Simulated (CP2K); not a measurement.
# Core excitations of azetidine

Where do the core excitations of azetidine lie (C K edge), and which settings decide that?

Method: linear-response TDDFT with core-valence separation, all-electron GAPW, in CP2K 2026.2.

## (1) The starting structure

Bond lengths: C1–C2 1.535 Å, C2–N3 1.483 Å, C1–C4 1.535 Å, N3–C4 1.483 Å, C1–H5 1.096 Å, C1–H6 1.092 Å, C2–H7 1.096 Å, C2–H8 1.093 Å, N3–H9 1.021 Å, C4–H10 1.093 Å, C4–H11 1.096 Å. Angles: C1–C2–N3 88.3°, C1–C2–H7 114.5°, C1–C2–H8 115.8°, N3–C2–H7 113.4°, N3–C2–H8 114.9°, H7–C2–H8 108.9°, C2–C1–C4 84.8°, C2–C1–H5 114.1°, C2–C1–H6 116.4°, C4–C1–H5 114.1°, C4–C1–H6 116.4°, H5–C1–H6 109.5°, C2–N3–C4 88.5°, C2–N3–H9 112.9°.

## (2) Relaxing the start structure

The start structure is a rough guess, built from the bonding pattern.

Input file run.inp:

```
&GLOBAL
  PROJECT mol
  RUN_TYPE GEO_OPT
  PRINT_LEVEL LOW
  PREFERRED_DIAG_LIBRARY SCALAPACK
&END GLOBAL
&MOTION
  &GEO_OPT
    OPTIMIZER BFGS
    MAX_ITER 60
    MAX_FORCE 6.0E-4
    MAX_DR 6.0E-3
    RMS_DR 3.0E-3
  &END GEO_OPT
&END MOTION
&FORCE_EVAL
  &DFT
    BASIS_SET_FILE_NAME BASIS_MOLOPT_UZH
    POTENTIAL_FILE_NAME POTENTIAL_UZH
    CHARGE 0
    &MGRID
      CUTOFF 320
      REL_CUTOFF 40
    &END MGRID
    &SCF
      EPS_SCF 1.0E-6
      MAX_SCF 60
    &END SCF
    &XC
      &XC_FUNCTIONAL PBE
      &END XC_FUNCTIONAL
    &END XC
  &END DFT
  &SUBSYS
    &CELL
      ABC 11 11 11
      PERIODIC XYZ
    &END CELL
    &TOPOLOGY
      &CENTER_COORDINATES
      &END CENTER_COORDINATES
    &END TOPOLOGY
    &COORD
      C    -0.059900    0.878700   -0.223200
      C     1.053800   -0.168100   -0.078400
      N     0.063500   -1.069900    0.559000
      C    -1.008600   -0.325800   -0.146300
      H    -0.140500    1.566600    0.626300
      H    -0.072700    1.447300   -1.155800
      H     1.442400   -0.551600   -1.028900
      H     1.895100    0.117300    0.559100
      H     0.021700   -0.960300    1.573000
      H    -1.923300   -0.174800    0.433400
      H    -1.271400   -0.759200   -1.118200
    &END COORD
    &KIND C
      BASIS_SET TZV2P-MOLOPT-PBE-GTH-q4
      POTENTIAL GTH-PBE-q4
    &END KIND
    &KIND N
      BASIS_SET TZV2P-MOLOPT-PBE-GTH-q5
      POTENTIAL GTH-PBE-q5
    &END KIND
    &KIND H
      BASIS_SET TZV2P-MOLOPT-PBE-GTH-q1
      POTENTIAL GTH-PBE-q1
    &END KIND
  &END SUBSYS
&END FORCE_EVAL
```

Started as:

```console
> OMP_NUM_THREADS=2 cp2k.psmp -i run.inp -o run.out
```

Numbers of over 12 decimals in the logs are rounded to 6 here.

The program printed:

```text
 [... set-up and first SCF ...]
    13 DIIS/Diag.  0.95E-06    0.8     0.00000065       -31.1238163988 -1.61E-12
  *** SCF run converged in    13 steps ***
  Electronic density on regular grids:        -23.9999999999        0.0000000001
  Core density on regular grids:               23.9999999983       -0.0000000017
  Total charge density on r-space grids:       -0.0000000016
  Total charge density g-space grids:          -0.0000000016
  Overlap energy of the core charge distribution:               1.79866e-06
[...]
Total charge density on r-space grids:       -0.0000000016
  Total charge density g-space grids:          -0.0000000016
  Overlap energy of the core charge distribution:               1.57253e-06
  Self energy of the core charge distribution:                -74.686783
  Core Hamiltonian energy:                                     23.373546
  Hartree energy:                                              30.474515
  Exchange-correlation energy:                                -10.295282
  Total energy:                                               -31.134003
 ENERGY| Total FORCE_EVAL ( QS ) energy [hartree]            -31.134003
```

Elapsed: 8.1 min, on 2 threads of Arm Neoverse V1, shared host; peak memory 0.75 GiB; 14 min of CPU time.

The optimisation converged. Bond lengths (Å): C1–C2 1.548, C1–C4 1.549, C2–N3 1.493, N3–C4 1.493, C–H 1.095 to 1.105, N–H 1.022.

## (3) C K edge, PBEh(45%), aug-cc-pVDZ

One atom of each bonding pattern is excited: C1 (bonded to 2 C and 2 H) and C2 (bonded to C, N and 2 H), counted 2 times.

Input file run.inp:

```
&GLOBAL
  PROJECT mol
  RUN_TYPE ENERGY
  PRINT_LEVEL LOW
  PREFERRED_DIAG_LIBRARY SCALAPACK
&END GLOBAL
&FORCE_EVAL
  &DFT
    BASIS_SET_FILE_NAME EMSL_BASIS_SETS
    POTENTIAL_FILE_NAME POTENTIAL
    AUTO_BASIS RI_XAS MEDIUM
    CHARGE 0
    &MGRID
      CUTOFF 300
      REL_CUTOFF 50
      NGRIDS 5
    &END MGRID
    &QS
      METHOD GAPW
    &END QS
    &POISSON
      PERIODIC NONE
      PSOLVER WAVELET
    &END POISSON
    &SCF
      SCF_GUESS ATOMIC
      EPS_SCF 1.0E-07
      MAX_SCF 60
    &END SCF
    &XC
      &XC_FUNCTIONAL
        &HYB_GGA_XC_PBEH
          _BETA 0.45
        &END HYB_GGA_XC_PBEH
      &END XC_FUNCTIONAL
      &HF
        FRACTION 0.45
        &MEMORY
          MAX_MEMORY 3600
        &END MEMORY
      &END HF
    &END XC
    &XAS_TDP
      &DONOR_STATES
        DEFINE_EXCITED BY_INDEX
        ATOM_LIST 1 2
        STATE_TYPES 1s 1s
        N_SEARCH 4
        LOCALIZE
      &END DONOR_STATES
      TAMM_DANCOFF T
      N_EXCITED 30
      GRID C 150 200
      &KERNEL
        RI_REGION 3
        &XC_FUNCTIONAL
          &HYB_GGA_XC_PBEH
            _BETA 0.45
          &END HYB_GGA_XC_PBEH
        &END XC_FUNCTIONAL
        &EXACT_EXCHANGE
          FRACTION 0.45
        &END EXACT_EXCHANGE
      &END KERNEL
    &END XAS_TDP
    &LOCALIZE
    &END LOCALIZE
  &END DFT
  &SUBSYS
    &CELL
      ABC 12 12 12
      PERIODIC NONE
    &END CELL
    &TOPOLOGY
      &CENTER_COORDINATES
      &END CENTER_COORDINATES
    &END TOPOLOGY
    &COORD
      C    -0.011746    0.824383   -0.539582
      C     1.057426   -0.096874    0.097150
      N     0.030246   -1.176999    0.174050
      C    -1.054257   -0.158474    0.050232
      H    -0.049162    1.864621   -0.200102
      H     0.015079    0.796719   -1.634693
      H     1.943510   -0.352186   -0.501633
      H     1.389895    0.278556    1.081666
      H     0.026113   -1.714278    1.043246
      H    -1.451396    0.197983    1.017491
      H    -1.895707   -0.463450   -0.587823
    &END COORD
    &KIND C
      BASIS_SET aug-cc-pVDZ
      POTENTIAL ALL
    &END KIND
    &KIND N
      BASIS_SET aug-cc-pVDZ
      POTENTIAL ALL
    &END KIND
    &KIND H
      BASIS_SET aug-cc-pVDZ
      POTENTIAL ALL
    &END KIND
  &END SUBSYS
&END FORCE_EVAL
```

The program printed:

```text
[banner, memory and clock lines left out]
 [... set-up lines ...]
 [... banner ...]
 TOTAL NUMBERS AND MAXIMUM NUMBERS
  Total number of            - Atomic kinds:                                   3
                             - Atoms:                                         11
                             - Shell sets:                                    67
                             - Shells:                                        71
                             - Primitive Cartesian functions:                117
                             - Cartesian basis functions:                    163
                             - Spherical basis functions:                    155
  Maximum angular momentum of the orbital basis functions:                     2
 SCF PARAMETERS         Density guess:                                    ATOMIC
                        max_scf:                                              60
                        max_scf_history:                                       0
                        max_diis:                                              4
                        eps_scf:                                        1.00E-07
                        eps_scf_history:                                0.00E+00
                        eps_diis:                                       1.00E-01
                        eps_eigval:                                     1.00E-05
                        level_shift [a.u.]:                             0.000000
                        Mixing method:                           DIRECT_P_MIXING
                        No outer SCF
 Extrapolation method: initial_guess
 Number of electrons:                                                         32
 Number of occupied orbitals:                                                 16
 Number of molecular orbitals:                                                16
 Number of orbital functions:                                                155
 Number of independent orbital functions:                                    155
 SCF WAVEFUNCTION OPTIMIZATION
  Step     Update method      Time    Convergence         Total energy    Change
     1 P_Mix/Diag. 0.40E+00    9.6     0.51118550      -174.2260312340 -1.74E+02
     2 P_Mix/Diag. 0.40E+00    2.3     0.22608482      -173.5896388357  6.36E-01
     3 P_Mix/Diag. 0.40E+00    2.4     0.15200559      -173.3182289295  2.71E-01
     4 P_Mix/Diag. 0.40E+00    2.3     0.09963255      -173.1974031345  1.21E-01
     5 DIIS/Diag.  0.70E-02    2.3     0.07773528      -173.1404343650  5.70E-02
     6 DIIS/Diag.  0.31E-02    2.3     0.00748573      -173.0777337419  6.27E-02
     7 DIIS/Diag.  0.92E-02    2.3     0.01132383      -173.0775913249  1.42E-04
     8 DIIS/Diag.  0.37E-03    2.3     0.00063991      -173.0777519216 -1.61E-04
     9 DIIS/Diag.  0.15E-03    2.3     0.00008880      -173.0777523778 -4.56E-07
    10 DIIS/Diag.  0.73E-05    2.3     0.00001581      -173.0777524055 -2.77E-08
    11 DIIS/Diag.  0.35E-05    2.4     0.00000325      -173.0777524059 -3.93E-10
    12 DIIS/Diag.  0.40E-05    2.3     0.00000174      -173.0777524059 -1.43E-11
    13 DIIS/Diag.  0.99E-06    2.3     0.00000033      -173.0777524059 -7.11E-12
    14 DIIS/Diag.  0.23E-06    2.3     0.00000016      -173.0777524059 -8.53E-13
    15 DIIS/Diag.  0.12E-06    2.4     0.00000006      -173.0777524059  0.00E+00
  *** SCF run converged in    15 steps ***
  Electronic density on regular grids:        -24.4877276354        7.5122723646
  Core density on regular grids:               32.0000000000       -0.0000000000
  Hard and soft densities (Lebedev):         -167.2556936389     -159.7434210934
  Total Rho_soft + Rho1_hard - Rho1_soft      -32.0000001808
  Total charge density (r-space):              -0.0000001808
  Total Rho_soft + Rho0_soft (g-space):        -0.0000002324
  Overlap energy of the core charge distribution:               4.33333e-06
  Self energy of the core charge distribution:               -145.011134
  Core Hamiltonian energy:                                    -25.892055
  Hartree energy:                                              56.088011
  Exchange-correlation energy:                                 -6.266901
  Hartree-Fock Exchange energy:                               -11.085593
  GAPW| Exc from hard and soft atomic rho1:                    -8.266898
  GAPW| local Eh = 1 center integrals:                        -32.643188
  Total energy:                                              -173.077752
  !===========================================================================!
  !                              XAS TDP                                      !
  !    Starting TDDFPT driven X-rays absorption spectroscopy calculations     !
  !===========================================================================!
  # Create and initialize the XAS_TDP environment
 LOCALIZE| The spread relative to a set of orbitals is computed
 LOCALIZE| Orbitals to be localized: Those with index between          1 and        4
 LOCALIZE| Spread defined by the Berry phase operator
 LOCALIZE| Optimal unitary transformation generated by Jacobi algorithm
  XAS_TDP| Reference calculation: Restricted Closed-Shell Kohn-Sham
  XAS_TDP| Tamm-Dancoff Approximation (TDA): On
  XAS_TDP| Transition Dipole Representation: VELOCITY
  XAS_TDP| EPS_PGF_XAS: 1.0E-05 (= EPS_PGF_ORB)
  XAS_TDP| EPS_FILTER: 1.0E-10
  XAS_TDP| Radial Grid(s) Info: Kind,  na,  nr
                                   C, 150, 200
  XAS_TDP| RI Region's Radius:  3.00 Ang
  XAS_TDP| XC Kernel Functional(s) used for the kernel:
 [... set-up lines ...]
  XAS_TDP| Exact Exchange Kernel: Yes
  EXACT_EXCHANGE| Scale: 0.450
  EXACT_EXCHANGE| Potential : Coulomb
  EXACT_EXCHANGE| EPS_SCREENING: 1.0E-08
  XAS_TDP| Overlap matrix occupation:  1.00
  # Localizing core orbitals for better identification
    Spread Functional     sum_in -w_i ln(|z_in|^2)    sum_in w_i(1-|z_in|^2)
                          sum_in w_i(1-|z_in|^2)/n
    Initial Spread (Berry) :                 0.3726439884        0.3721912524
                                             0.0930478131
    Localization by iterative Jacobi rotation
    Localization  for spin   1 converged in      2 iterations
    Spread Functional     sum_in -w_i ln(|z_in|^2)    sum_in w_i(1-|z_in|^2)
                          sum_in w_i(1-|z_in|^2)/n
    Total Spread (Berry) :                   0.3660370684        0.3656015609
                                             0.0914003902
  # Diagonalize localized MOs wrt the KS matrix in the subspace of each excited
    atom for better donor state identification.
  # Assign the relevant subset of the    4  lowest energy MOs to excited atoms
                    Associated    Associated        Distance to   MO spread (Ang^2)
  Spin  MO index    atom index     atom kind    MO center (Ang)   -w_i ln(|z_ij|^2)
     1         3             2             C          4.940E-05           2.755E-02
     1         4             1             C          2.283E-05           2.756E-02
  # Integrating the xc kernel on the atomic grids ...
      Excited atom, natoms in RI_REGION:
                 1                   11
                 2                   10
  # Computing the RI 3-center Coulomb integrals ...
  # Computing the RI 3-center Exchange integrals for batch    1(/   1) of 2 atoms of kind: C
  # Start of calculations for donor state of type 1s for atom   1 of kind C
    The following localized MO(s) have been associated with the donor state(s)
    based on the overlap with the components of a minimal STO basis:
                                             Spin   MO index     overlap(sum)
                                                1          4          0.99156
    The next best overlap for spin 1 is 0.00000 for MO with index    1
    Mulliken population analysis retricted to the associated MO(s) yields:
                                                  Spin  MO index     charge
                                                     1         4      0.991
    Calculations done:
    First singlet XAS excitation energy (eV):                283.823244
  # Start of calculations for donor state of type 1s for atom   2 of kind C
    The following localized MO(s) have been associated with the donor state(s)
    based on the overlap with the components of a minimal STO basis:
                                             Spin   MO index     overlap(sum)
                                                1          3          0.99342
    The next best overlap for spin 1 is 0.00000 for MO with index    1
    Mulliken population analysis retricted to the associated MO(s) yields:
                                                  Spin  MO index     charge
                                                     1         3      0.993
    Calculations done:
    First singlet XAS excitation energy (eV):                284.334660
  !===========================================================================!
  !     End of TDDFPT driven X-rays absorption spectroscopy calculations      !
  !===========================================================================!
 ENERGY| Total FORCE_EVAL ( QS ) energy [hartree]           -173.077752
```

Elapsed: 52 s, on 2 threads; peak memory 1.4 GiB; 91 s of CPU time.

155 basis functions. The leading line of an atom is its first one with 35 % of the strongest within 2.5 eV of its lowest line over the strength cut. The first lines with a strength over 0.0015, states within 0.01 eV together:

```tsv
atom	energy (eV)	states	strength, one atom
C1 (bonded to 2 C and 2 H)	283.82	1	0.0071
	284.25	1	0.0143
	284.46	1	0.0098
	284.54	1	0.0040
	285.51	1	0.0061
	285.67	1	0.0022
	285.85	1	0.0046
C2 (bonded to C, N and 2 H), 2 alike	284.33	1	0.0127
	284.70	1	0.0158
	284.96	1	0.0178
	286.18	1	0.0093
	286.31	1	0.0031
	286.34	1	0.0073
	286.52	1	0.0021
```

On this uncorrected scale the thresholds (GW2X ionisation energy less its shift, from the run below) lie at C1 285.8 and C2 286.4 eV; lines above them are discretised continuum.

Broadened with Gaussians of full width 0.5 eV, alike atoms added (oscillator strength per eV; rows of zeros left out):

```tsv
E (eV)	sum	C1	C2
283.50	0.004	0.004	0.000
283.75	0.016	0.014	0.001
284.00	0.039	0.025	0.014
284.25	0.093	0.043	0.051
284.50	0.119	0.039	0.080
284.75	0.118	0.014	0.105
285.00	0.090	0.002	0.088
285.25	0.039	0.007	0.033
285.50	0.030	0.023	0.007
285.75	0.058	0.051	0.007
286.00	0.096	0.059	0.036
286.25	0.110	0.032	0.078
286.50	0.103	0.024	0.079
286.75	0.096	0.028	0.068
287.00	0.090	0.025	0.065
287.25	0.092	0.017	0.075
287.50	0.089	0.017	0.072
287.75	0.055	0.013	0.042
288.00	0.057	0.023	0.033
288.25	0.097	0.039	0.058
288.50	0.091	0.023	0.068
288.75	0.065	0.010	0.056
289.00	0.051	0.011	0.040
289.25	0.037	0.006	0.032
289.50	0.024	0.001	0.023
289.75	0.014	0.001	0.013
290.00	0.011	0.005	0.006
290.25	0.019	0.016	0.002
290.50	0.022	0.019	0.002
290.75	0.015	0.009	0.007
291.00	0.024	0.008	0.016
291.25	0.048	0.014	0.034
```

## (4) GW2X correction, C K edge

Changed: GW2X switched on. The orbitals of the earlier run with this functional and basis are copied in, so most of the SCF is skipped.

run.inp: that of step 3 with these lines changed.

```diff
@@ -25,3 +25,3 @@
     &SCF
-      SCF_GUESS ATOMIC
+      SCF_GUESS RESTART
       EPS_SCF 1.0E-07
@@ -64,2 +64,4 @@
       &END KERNEL
+      &GW2X
+      &END GW2X
     &END XAS_TDP
```

The program printed:

```text
 [... SCF ...]
 Total energy:                                              -173.077752
 [...]
  # Start of calculations for donor state of type 1s for atom   1 of kind C
    The following localized MO(s) have been associated with the donor state(s)
    based on the overlap with the components of a minimal STO basis:
                                             Spin   MO index     overlap(sum)
                                                1          4          0.99156
    The next best overlap for spin 1 is 0.00000 for MO with index    1
    Mulliken population analysis retricted to the associated MO(s) yields:
                                                  Spin  MO index     charge
                                                     1         4      0.991
    - GW2X correction for donor MO with spin  1 and MO index    4:
                             iteration                convergence (eV)
                                     1                       11.599202
                                     2                        1.453023
                                     3                        0.010890
                                     4                        0.000001
      Final GW2X shift for this donor MO (eV):   6.027661
    Calculations done:
    First singlet XAS excitation energy (eV):                289.850908
    Ionization potentials for XPS (GW2X):                    291.789150
  # Start of calculations for donor state of type 1s for atom   2 of kind C
    The following localized MO(s) have been associated with the donor state(s)
    based on the overlap with the components of a minimal STO basis:
                                             Spin   MO index     overlap(sum)
                                                1          3          0.99342
    The next best overlap for spin 1 is 0.00000 for MO with index    1
    Mulliken population analysis retricted to the associated MO(s) yields:
                                                  Spin  MO index     charge
                                                     1         3      0.993
    - GW2X correction for donor MO with spin  1 and MO index    3:
                             iteration                convergence (eV)
                                     1                       11.584179
                                     2                        1.441645
                                     3                        0.010677
                                     4                        0.000001
      Final GW2X shift for this donor MO (eV):   6.049675
    Calculations done:
    First singlet XAS excitation energy (eV):                290.384337
    Ionization potentials for XPS (GW2X):                    292.474302
  !===========================================================================!
  !     End of TDDFPT driven X-rays absorption spectroscopy calculations      !
  !===========================================================================!
 ENERGY| Total FORCE_EVAL ( QS ) energy [hartree]           -172.093012
```

Wall time 22 s (2 threads); peak memory 1.5 GiB.

The closing ENERGY line (-172.093 Ha) differs from the SCF total energy (-173.078 Ha); it is printed after the GW2X step and isn't used here.

Against PBEh(45%) in aug-cc-pVDZ, the leading lines move by +6.02 eV (C1, to 290.27) and +6.05 eV (C2, to 290.38).

```tsv
atom	GW2X shift (eV)	core ionisation energy (eV)	leading line (eV)	term value (eV)
C1	6.03	291.79	290.27	1.52
C2	6.05	292.47	290.38	2.09
```

(Part 1 of 2 ends here.)

[Banner, clock and machine lines of the logs are left out without a mark of their own.]

[Logs are printed without paths, hosts, clocks, repeated set-up lines and the standing remarks that a program may print on its own settings, such as how far it seeks lower states.]

[Hosts, paths, dates, database ids (printed as entryN), source tags and the programs' standing remarks are cut or masked in the printed files.]
